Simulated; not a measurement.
# H-type TaSe2 bilayer (3R stacking) in a perpendicular field, part 3 of 3

What dipole does a perpendicular field induce in the H-type TaSe2 bilayer (3R stacking)? A positive field points along +c.

Plane-wave DFT, PBE-D4, built-in PAW (the session's first sound run).

So far. Step 8 (Single point, field -0.25 V/Å): The dipole is -0.168 e·Å. Step 9 (Response, atoms held): The induced dipole is that of a conductor 11.94 Å thick.

**10. Relaxing in the field, field 0.1 V/Å**

This step: plane-wave DFT, PBE-D4, built-in PAW.

Now the atoms may follow the field. A weak field makes forces of meV/Å to tens of meV/Å, so the force tolerance is set well below the usual one.

input.yaml

```yaml
crystal:
  lattice:
    - [3.438698439, 0.0, 0.0]
    - [-1.7193492195, 2.9780002041, 0.0]
    - [0.0, 0.0, 27.7345731405]
  atoms:
    - { symbol: Se, position: [0.3333333333, 0.6666666667, 0.3245047239] }
    - { symbol: Ta, position: [0.0, 0.0, 0.3852511858] }
    - { symbol: Se, position: [0.3333333333, 0.6666666667, 0.445631244] }
    - { symbol: Se, position: [0.6666666667, 0.3333333333, 0.5544406563] }
    - { symbol: Ta, position: [0.3333333333, 0.6666666667, 0.6148542425] }
    - { symbol: Se, position: [0.6666666667, 0.3333333333, 0.6754952761] }
kpoints:
  mp_grid: { grid: [12, 12, 1] }
hamiltonian:
  xc: pbe
  dispersion: d4
scf:
  occupations: { method: fermi_dirac, width: 0.05 }
  convergence: { dr2_threshold: 1.0e-10 }
efield:
  axis: 3
  dipole_correction: true
  ramp_position: 0.9603
  ramp_width: 0.0793
  amplitude: 0.1
relax:
  f_tol: 0.001
  max_steps: 60
output:
  write_potential: true
  write_density: true
  volumetric_format: npy
```

Started as:

```
> dft run input.yaml --threads 4 --pin off --max-ram 12288MiB --backend cpu --events-out ev --progress --plain --runs-dir out
```

Numbers of over 12 decimals in the logs are rounded to 6 here.

Output:

```text
[...]
Crystal: 6 atoms, lattice volume = 284.014 Å³
Basis set: ecut = 420 eV, 5529 PW (Γ), exchange–correlation on 48×48×384 points (8 copies of the dense FFT grid, shifted against one another)
Bands: 54, of which v1, the nominal top of the filled ones, is band 45 counted from 1 (44 counted from 0)
Symmetry: 6 space group operations
[...]
k-points: 19 of 144 (time reversal used)
[...]
SCF iter  12: F=-41747.613299 eV  HF=-41747.613299 eV  |F-HF|=1.67e-10  |Δ(HF+E_count)|=   2.05e-9  Δρ=5.30e-8  dr2=1.00e-11  ethr=1.00e-12  p=0.068 e·Å  D=4.34e-2 V/Å  ΔV_dip=-1.20 eV  dr2_dipole=2.95e-14  V_vac-E_F(+/−)=6.00/4.72 eV  ⟨swp⟩=7.0  Hψ=5116  notcnv=0
SCF 1 converged in 12 iterations: F = -41747.613299 eV  dr2 = 1.00e-11
[...]
relax step   1: F+E_penalty+E_count = -41747.61329900 eV  Δ(F+E_penalty+E_count) = +0.000e0 eV  max|allowed force component| = 1.106e-2 eV/Å  Δτ_max = 0.0000 Å  (12 SCF iters, accepted)
[...]
SCF iter   7: F=-41747.613297 eV  HF=-41747.613297 eV  |F-HF|=3.71e-10  |Δ(HF+E_count)|=   1.13e-9  Δρ=6.82e-8  dr2=7.66e-11  ethr=1.00e-12  p=0.068 e·Å  D=4.35e-2 V/Å  ΔV_dip=-1.21 eV  dr2_dipole=1.85e-11  V_vac-E_F(+/−)=6.00/4.72 eV  ⟨swp⟩=8.1  Hψ=5430  notcnv=0
SCF 2 converged in 7 iterations: F = -41747.613297 eV  dr2 = 7.66e-11
relax step   2: F+E_penalty+E_count = -41747.61329672 eV  Δ(F+E_penalty+E_count) = +2.288e-6 eV  max|allowed force component| = 1.107e-2 eV/Å  Δτ_max = 0.0026 Å  (7 SCF iters, rejected (line search))
SCF iter   1: F=—  HF=-41747.613265 eV  |F-HF|=—  |Δ(HF+E_count)|=         —  Δρ=1.03e-4  dr2=6.38e-5  ethr=1.40e-6  p=0.068 e·Å  D=4.35e-2 V/Å  ΔV_dip=-1.21 eV  dr2_dipole=1.72e-5  V_vac-E_F(+/−)=6.00/4.72 eV  ⟨swp⟩=2.0  Hψ=1692  notcnv=0  defer=38
[...]
SCF iter   7: F=-41747.613306 eV  HF=-41747.613306 eV  |F-HF|=2.18e-10  |Δ(HF+E_count)|=   1.10e-9  Δρ=5.09e-8  dr2=2.92e-11  ethr=1.00e-12  p=0.068 e·Å  D=4.35e-2 V/Å  ΔV_dip=-1.21 eV  dr2_dipole=8.23e-12  V_vac-E_F(+/−)=6.00/4.72 eV  ⟨swp⟩=7.2  Hψ=5075  notcnv=0
SCF 3 converged in 7 iterations: F = -41747.613306 eV  dr2 = 2.92e-11
relax step   3: F+E_penalty+E_count = -41747.61330559 eV  Δ(F+E_penalty+E_count) = -6.587e-6 eV  max|allowed force component| = 1.217e-3 eV/Å  Δτ_max = 0.0005 Å  (7 SCF iters, accepted)
SCF iter   1: F=—  HF=-41747.613264 eV  |F-HF|=—  |Δ(HF+E_count)|=         —  Δρ=2.00e-5  dr2=1.08e-6  ethr=2.76e-8  p=0.068 e·Å  D=4.35e-2 V/Å  ΔV_dip=-1.21 eV  dr2_dipole=6.26e-8  V_vac-E_F(+/−)=6.00/4.72 eV  ⟨swp⟩=2.0  Hψ=1667  notcnv=0  defer=38
[...]
SCF iter   6: F=-41747.613306 eV  HF=-41747.613306 eV  |F-HF|=8.00e-11  |Δ(HF+E_count)|=  2.18e-10  Δρ=3.27e-8  dr2=1.20e-11  ethr=1.00e-12  p=0.068 e·Å  D=4.35e-2 V/Å  ΔV_dip=-1.21 eV  dr2_dipole=1.19e-12  V_vac-E_F(+/−)=6.00/4.72 eV  ⟨swp⟩=6.5  Hψ=4559  notcnv=0
SCF 4 converged in 6 iterations: F = -41747.613306 eV  dr2 = 1.20e-11
relax step   4: F+E_penalty+E_count = -41747.61330585 eV  Δ(F+E_penalty+E_count) = -2.567e-7 eV  max|allowed force component| = 2.469e-4 eV/Å  Δτ_max = 0.0004 Å  (6 SCF iters, accepted)
[...]
the band table was solved once a step of the walk had ended and its energy, with any forces and stress, was formed, with the checks that follow a solve (4893 applications of the Hamiltonian). They found nothing against the state; the energy, forces and stress were not computed again (output.eigenvalues in the input reference)
SCF converged after 6 iterations
Free energy (F): -41747.613306 eV
[...]
Internal energy: -41747.574723 eV  (E = F + TS)
E sigma→0 (E₀):  -41747.594015 eV
Entropy (-TS):   -0.038583 eV (-6.430 meV/atom)
Fermi energy:    2.281545 eV
Dipole field:    D = 0.043461 V/Å  (p = 0.068214 e·Å, saw-weighted, corrected)
Work function:   not extracted (applied field tilts the vacuum); planar V_es + V_field profile in the machine report
[...]
--- Forces (eV/Å), atoms counted from 1 ---
  atom   1  Se     0.00000000     0.00000000     0.00006761
  atom   2  Ta    -0.00000000     0.00000000    -0.00017962
  atom   3  Se     0.00000000     0.00000000     0.00024608
  atom   4  Se     0.00000000     0.00000000    -0.00000616
  atom   5  Ta    -0.00000000     0.00000000    -0.00012262
  atom   6  Se     0.00000000     0.00000000    -0.00001020
  max |Σ_I F_I| component: 4.90e-6 eV/Å
--- Band table (eV; the first three rows and the last of 19) ---
  k-point 0: bands = [... 41 lower, 1.4260, 1.4648, 1.4648, 2.7854, 3.3772, 5.4442, 5.4442, 5.5467, ... 5 higher]
  k-point 1: bands = [... 41 lower, 1.3036, 1.3848, 1.6029, 2.7521, 3.1953, 5.2783, 5.3520, 5.3857, ... 5 higher]
  k-point 2: bands = [... 41 lower, 0.9235, 1.1204, 1.5192, 2.5666, 2.7213, 4.8635, 5.1420, 5.2373, ... 5 higher]
  k-point 18: bands = [... 41 lower, -0.4680, 0.4853, 0.5494, 2.9577, 2.9670, 4.4912, 4.4987, 5.8577, ... 5 higher]
--- Relaxed structure (4 steps of the walk, 3 accepted, 0 SCFs on fresh bases) ---
  F+E_penalty+E_count = -41747.61330585 eV   max|allowed force component| = 2.469e-4 eV/Å
  atoms:
    - { symbol: Se, position: [0.333333, 0.666667, 0.324519] }
    - { symbol: Ta, position: [-1.8503717076816675e-17, -2.4671622769088898e-17, 0.385280] }
    - { symbol: Se, position: [0.333333, 0.666667, 0.445634] }
    - { symbol: Se, position: [0.666667, 0.333333, 0.554414] }
    - { symbol: Ta, position: [0.333333, 0.666667, 0.614852] }
    - { symbol: Se, position: [0.666667, 0.333333, 0.675479] }
```

It took 15 s on 4 threads of Intel Xeon Platinum 8488C (Sapphire Rapids), shared host; peak memory 0.83 GiB; 57 s of CPU time.

No atom moved by 0.005 Å in the relaxation.

Numbers from this step:

- energy at zero smearing: -41747.5940 eV
- dipole along the normal: 0.06821 e·Å

The relaxation took 4 steps and lowered the energy by 6.8e-6 eV; the largest force on the free atoms ends at 2.5e-4 eV/Å.

The dipole is 0.0682 e·Å.

**11. Field on, atoms free, field -0.1 V/Å**

The opposite sign, again from the field-free geometry; the difference of the two cancels what relaxes without a field.

Edit input.yaml of step 10 so:

```diff
@@ -25,3 +25,3 @@
   ramp_width: 0.0793
-  amplitude: 0.1
+  amplitude: -0.1
 relax:
```

Output:

```text
[...]
Crystal: 6 atoms, lattice volume = 284.014 Å³
Basis set: ecut = 420 eV, 5529 PW (Γ), exchange–correlation on 48×48×384 points (8 copies of the dense FFT grid, shifted against one another)
Bands: 54, of which v1, the nominal top of the filled ones, is band 45 counted from 1 (44 counted from 0)
Symmetry: 6 space group operations
[...]
k-points: 19 of 144 (time reversal used)
[...]
F+E_penalty+E_count = -41747.61319038 eV   max|allowed force component| = 2.791e-5 eV/Å
  atoms:
    - { symbol: Se, position: [0.333333, 0.666667, 0.324513] }
[...]
- { symbol: Se, position: [0.333333, 0.666667, 0.445652] }
    - { symbol: Se, position: [0.666667, 0.333333, 0.554444] }
    - { symbol: Ta, position: [0.333333, 0.666667, 0.614833] }
    - { symbol: Se, position: [0.666667, 0.333333, 0.675488] }
[key lines of the parts left out:]
SCF converged after 6 iterations
Free energy (F): -41747.613190 eV
Fermi energy:    2.281269 eV
Dipole field:    D = -0.042726 V/Å  (p = -0.067061 e·Å, saw-weighted, corrected)
```

Wall time 18 s (4 threads); peak memory 0.84 GiB.

No atom moved by 0.005 Å in the relaxation.

Numbers from this step:

* energy at zero smearing: -41747.5939 eV
* dipole along the normal: -0.06706 e·Å

The relaxation took 5 steps and lowered the energy by 6.5e-6 eV; the largest force on the free atoms ends at 2.8e-5 eV/Å.

The dipole is -0.0671 e·Å.

**12. Response, atoms relaxed**

This step: plane-wave DFT, PBE-D4, built-in PAW; response to a field along the normal, atoms relaxed.

The same analysis on the two relaxed runs holds the ionic part too; their mesh is coarser, so small differences from the held value can come from that.

This step gave:

```
equivalent conductor thickness p/(ε₀AE) : 11.95 Å
distance between the outer atoms        : 9.734 Å
```

Table of dipole of the cell by applied field:

```csv
applied field (V/Å),dipole of the cell (e·Å)
-0.1000,-0.0671
0.1000,0.0682
```

Local field over the applied field, running mean. From the potentials at -0.1 and 0.1 V/Å; running mean over 2.5 Å. Table of local field over applied field by z:

```csv
z (Å),local field over applied field
4.5,0.999
5.0,0.996
5.5,0.987
6.0,0.964
6.5,0.909
7.0,0.798
7.5,0.636
8.0,0.464
8.5,0.303
9.0,0.172
9.5,0.0564
10.0,-0.0113
10.5,-0.0228
11.0,-0.0191
11.5,-0.0258
12.0,0.00828
12.5,0.0351
13.0,0.0235
13.5,-3.5e-4
14.0,0.00578
14.5,0.00975
15.0,0.0349
15.5,0.0192
16.0,-0.00173
16.5,-0.0160
17.0,-0.0158
17.5,-0.0187
18.0,0.0302
18.5,0.115
19.0,0.232
19.5,0.384
20.0,0.554
20.5,0.721
21.0,0.859
21.5,0.943
22.0,0.979
22.5,0.993
23.0,0.998
23.5,0.999
```

Electrons, planar mean, per unit field. Induced electron density against z:

```csv
z (Å),induced electron density (e/Å³ per V/Å)
4.5,6.1e-6
5.0,1.8e-5
5.5,5.5e-5
6.0,1.7e-4
6.5,4.6e-4
7.0,0.00117
7.5,0.00252
8.0,0.00333
8.5,2.1e-4
9.0,3.5e-4
9.5,0.00120
10.0,-0.00558
10.5,-0.00120
11.0,0.00446
11.5,0.00446
12.0,0.00843
12.5,-0.00677
13.0,-0.00247
13.5,-6.7e-4
14.0,4.6e-4
14.5,0.00198
15.0,0.0125
15.5,-0.0112
16.0,-0.00498
16.5,-0.00459
17.0,-0.00174
17.5,0.00446
18.0,0.00207
18.5,0.00425
19.0,-0.00533
19.5,-0.00371
20.0,-0.00349
20.5,-0.00181
21.0,-7.4e-4
21.5,-2.7e-4
22.0,-9.4e-5
22.5,-3.1e-5
23.0,-9.8e-6
23.5,-2.9e-6
```

The induced dipole is that of a conductor 11.95 Å thick.

**13. Varying the input: magnetization = {"spin_polarized": true}**

This step: plane-wave DFT, PBE-D4, built-in PAW, but for the change named below.

A run with a changed input: it repeats the earlier run at 0.03 V/Å with magnetization to spin_polarized: true.

Edit input.yaml of step 11 so:

```diff
@@ -13,3 +13,6 @@
 kpoints:
-  mp_grid: { grid: [12, 12, 1] }
+  mp_grid: { grid: [18, 18, 1] }
+  band_path:
+    path: [[0, 0, 0], [0.5, 0, 0], [0.33333333, 0.33333333, 0], [0, 0, 0]]
+    npoints: 16
 hamiltonian:
@@ -23,8 +26,5 @@
   dipole_correction: true
-  ramp_position: 0.9603
-  ramp_width: 0.0793
-  amplitude: -0.1
-relax:
-  f_tol: 0.001
-  max_steps: 60
+  ramp_position: 0.97
+  ramp_width: 0.06
+  amplitude: 0.03
 output:
@@ -33 +33,3 @@
   volumetric_format: npy
+magnetization:
+  spin_polarized: true
```

Output:

```text
[...]
Crystal: 6 atoms, lattice volume = 284.014 Å³
Basis set: ecut = 420 eV, 5529 PW (Γ)
Bands: 54, of which v1, the nominal top of the filled ones, is band 45 counted from 1 (44 counted from 0)
Symmetry: 6 space group operations
[...]
k-points: 37 of 324 (time reversal used)
[...]
SCF iter   3: F=—  HF=-41747.747869 eV  |F-HF|=—  |Δ(HF+E_count)|=         —  Δρ=1.01e-2 (↑1.01e-2 ↓8.95e-3)  dr2=1.02e0  dr2_m=2.64e-2  M=1.175 μB ∫|m|=1.227 μB  β_m=0.30  ethr=1.00e-3  p=0.020 e·Å  D=1.28e-2 V/Å  ΔV_dip=-0.36 eV  dr2_dipole=1.16e-4  V_vac-E_F(+/−)=6.01/5.60 eV  ⟨swp⟩=3.5  Hψ=7133  notcnv=0  defer=2
density mixer auto → msr1: a metal under ldos (density of states about μ 0.76 of a free-electron gas's, 60 screened modes)
SCF iter   4: F=—  HF=-41747.625249 eV  |F-HF|=—  |Δ(HF+E_count)|=   1.23e-1  Δρ=7.42e-3 (↑7.42e-3 ↓6.34e-3)  dr2=4.76e-1  dr2_m=1.61e-2  M=1.108 μB ∫|m|=1.155 μB  β_m=0.58  ethr=1.00e-3  p=0.020 e·Å  D=1.29e-2 V/Å  ΔV_dip=-0.36 eV  dr2_dipole=7.32e-5  V_vac-E_F(+/−)=5.80/5.39 eV  ⟨swp⟩=2.0  Hψ=5164  notcnv=0  defer=154
[...]
SCF iter  17: F=-41747.609639 eV  HF=-41747.609639 eV  |F-HF|=1.09e-10  |Δ(HF+E_count)|=  2.18e-11  Δρ=1.58e-8 (↑1.58e-8 ↓1.58e-8)  dr2=2.36e-12  dr2_m=0.00e0  M=0.000 μB ∫|m|=0.000 μB  ethr=1.00e-12  p=0.021 e·Å  D=1.32e-2 V/Å  ΔV_dip=-0.37 eV  dr2_dipole=1.11e-14  V_vac-E_F(+/−)=5.58/5.18 eV  ⟨swp⟩=3.0  Hψ=4014  notcnv=0
SCF 1 converged in 17 iterations: F = -41747.609639 eV  dr2 = 2.36e-12
[...]
SCF converged after 17 iterations
Magnetization: 0.0000 μB (45.0000 up, 45.0000 down)
Absolute magnetization: 0.0000 μB (∫|ρ↑−ρ↓|)
[...]
Per-site moments (μB) at R_I (Å): [(0.0, 1.074087), (0.0, 1.071380), (0.0, 1.071380), (0.0, 1.071627), (0.0, 1.071627), (0.0, 1.073307)]
Free energy (F): -41747.609639 eV
[...]
Internal energy: -41747.567554 eV  (E = F + TS)
E sigma→0 (E₀):  -41747.588596 eV
Entropy (-TS):   -0.042085 eV (-7.014 meV/atom)
Fermi energy:    2.282096 eV
Dipole field:    D = 0.013213 V/Å  (p = 0.020739 e·Å, saw-weighted, corrected)
Work function:   not extracted (applied field tilts the vacuum); planar V_es + V_field profile in the machine report
[...]
--- Band table (eV; the first three rows and the last of 74) ---
  k-point 0 ↑: bands = [... 41 lower, 1.4270, 1.4656, 1.4656, 2.7863, 3.3779, 5.4456, 5.4456, 5.5458, ... 5 higher]
  k-point 1 ↑: bands = [... 41 lower, 1.3912, 1.4315, 1.5631, 2.7736, 3.2961, 5.4041, 5.4514, 5.4643, ... 5 higher]
  k-point 2 ↑: bands = [... 41 lower, 1.1927, 1.3168, 1.6073, 2.7159, 3.0621, 5.1239, 5.2546, 5.3239, ... 5 higher]
  k-point 36 ↓: bands = [... 41 lower, -0.4684, 0.4820, 0.5531, 2.9587, 2.9688, 4.4929, 4.5002, 5.8614, ... 5 higher]
```

Wall time 25 s (4 threads); peak memory 1.4 GiB.

This step gave:

```yaml
energy_at_zero_smearing: -41747.5886 eV
dipole_along_the_normal: 0.02074 e·Å
```

Deep bands are left out, so band numbers here count from the lowest band kept and differ from the log's. The electronic bands at the labelled points (eV, zero at the Fermi level; # counts the bands kept):

```csv
point,up #11,up #12,up #13,up #14,down #11,down #12,down #13,down #14
Γ,-0.82,-0.82,0.50,1.10,-0.82,-0.82,0.50,1.10
halfway,-1.30,-1.01,-0.13,-0.07,-1.30,-1.01,-0.13,-0.07
M,-0.97,-0.81,-0.40,-0.36,-0.97,-0.81,-0.40,-0.36
halfway,-1.69,-1.53,0.18,0.25,-1.69,-1.53,0.18,0.25
K,-1.80,-1.73,0.68,0.69,-1.80,-1.73,0.68,0.69
halfway,-1.09,-0.88,-0.10,-0.04,-1.09,-0.88,-0.10,-0.04
Γ,-0.82,-0.82,0.50,1.10,-0.82,-0.82,0.50,1.10
```

```csv
quantity,this run,earlier run,difference
dipole along the normal (e·Å),0.02074,0.02074,-8.4e-7
```

The dipole moves by under 0.5 % or 5e-5 e·Å. The run took 17 SCF cycles against 12.

Of the bands kept, 4 cross the Fermi level on this path, both spins counted.

**14. Varying the input**

This step: plane-wave DFT, PBE-D4, built-in PAW.

Another changed input: it repeats the earlier run at 0.03 V/Å with scf.n_extra_bands to 2, scf.occupations.width from 0.05 removed and scf.occupations.method from fermi_dirac to tetrahedron_uncorrected.

Edit input.yaml of step 13 so:

```diff
@@ -21,4 +21,5 @@
 scf:
-  occupations: { method: fermi_dirac, width: 0.05 }
+  occupations: { method: tetrahedron_uncorrected }
   convergence: { dr2_threshold: 1.0e-10 }
+  n_extra_bands: 2
 efield:
@@ -33,3 +34 @@
   volumetric_format: npy
-magnetization:
-  spin_polarized: true
```

Output:

```text
[...]
Crystal: 6 atoms, lattice volume = 284.014 Å³
Basis set: ecut = 420 eV, 5529 PW (Γ)
Bands: 47, of which v1, the nominal top of the filled ones, is band 45 counted from 1 (44 counted from 0)
Symmetry: 6 space group operations
[...]
k-points: 37 of 324 (time reversal used)
[...]
SCF iter  18: F=-41747.574100 eV  HF=-41747.574100 eV  |F-HF|=5.09e-11  |Δ(HF+E_count)|=  1.46e-11  Δρ=4.49e-8  dr2=4.32e-11  ethr=1.00e-12  p=0.021 e·Å  D=1.32e-2 V/Å  ΔV_dip=-0.37 eV  dr2_dipole=4.26e-12  V_vac-E_F(+/−)=5.59/5.19 eV  ⟨swp⟩=3.0  Hψ=3470  notcnv=0
SCF 1 converged in 18 iterations: F = -41747.574100 eV  dr2 = 4.32e-11
[...]
SCF converged after 18 iterations
Stability not checked: this state was not tested for a lower state beside it, because the mixer in use, unlike msr1, does not test its closes by its own steps (another_mixer; see scf.mixing.algorithm and scf.lower_state_search)
Free energy (F): -41747.574100 eV
[...]
Internal energy: -41747.574100 eV  (E = F + TS)
E sigma→0 (E₀):  -41747.574100 eV
Fermi energy:    2.271338 eV
Dipole field:    D = 0.013217 V/Å  (p = 0.020745 e·Å, saw-weighted, corrected)
Work function:   not extracted (applied field tilts the vacuum); planar V_es + V_field profile in the machine report
[...]
--- Band table (eV; the first three rows and the last of 37) ---
  k-point 0: bands = [... 41 lower, 1.4275, 1.4661, 1.4661, 2.7867, 3.3783, 5.4460]
  k-point 1: bands = [... 41 lower, 1.3917, 1.4320, 1.5636, 2.7740, 3.2965, 5.4045]
  k-point 2: bands = [... 41 lower, 1.1932, 1.3173, 1.6077, 2.7163, 3.0625, 5.1243]
  k-point 36: bands = [... 41 lower, -0.4679, 0.4825, 0.5535, 2.9593, 2.9691, 4.5007]
```

The job ended after 17 s (4 threads; peak memory 0.96 GiB).

Electronic bands along the path, in eV, zero at the Fermi level:

```csv
point,band 41,band 42,band 43,band 44,band 45,band 46,band 47
Γ,-0.84,-0.84,-0.81,-0.81,0.52,1.11,3.17
halfway,-1.47,-1.35,-1.29,-1.00,-0.12,-0.06,2.53
M,-1.76,-1.42,-0.96,-0.80,-0.39,-0.35,3.21
halfway,-2.45,-2.26,-1.68,-1.52,0.19,0.26,2.88
K,-2.77,-2.74,-1.79,-1.72,0.69,0.70,2.22
halfway,-1.71,-1.64,-1.08,-0.87,-0.09,-0.03,2.28
Γ,-0.84,-0.84,-0.81,-0.81,0.52,1.11,3.17
```

```csv
quantity,this run,earlier run,difference
dipole along the normal (e·Å),0.02074,0.02074,5.0e-6
```

The dipole moves by under 0.5 % or 5e-5 e·Å. The run took 18 SCF cycles against 12.

Of the bands kept, 2 cross the Fermi level on this path.

**15. What came out**

```json
{"gap without field": "none", "work function, upper face": "5.39 eV", "equivalent conductor thickness, atoms held": "11.9 Å", "equivalent conductor thickness, atoms relaxed": "12.0 Å"}
```

**Reading.** The induced dipole equals that of a perfect conductor 11.94 Å thick, while the outer atoms lie 9.73 Å apart. There is no gap over 0.03 eV, with or without the field. The first relaxation ran with spin and lost its moment, and the later runs have none; other magnetic states were not tried. Spin-orbit coupling is left out, which matters for the bands of elements this heavy.

[Logs are printed without paths, hosts, clocks, repeated set-up lines and the standing remarks that a program may print on its own settings, such as how far it seeks lower states.]

[Hosts, paths, dates, database ids (printed as entryN), source tags and the programs' standing remarks are cut or masked in the printed files.]

[Maps of the electrostatic potential energy from the program leave out the sawtooth potential of an applied field or a dipole correction, so their vacuum need not be flat; planar profiles and work functions include it.]
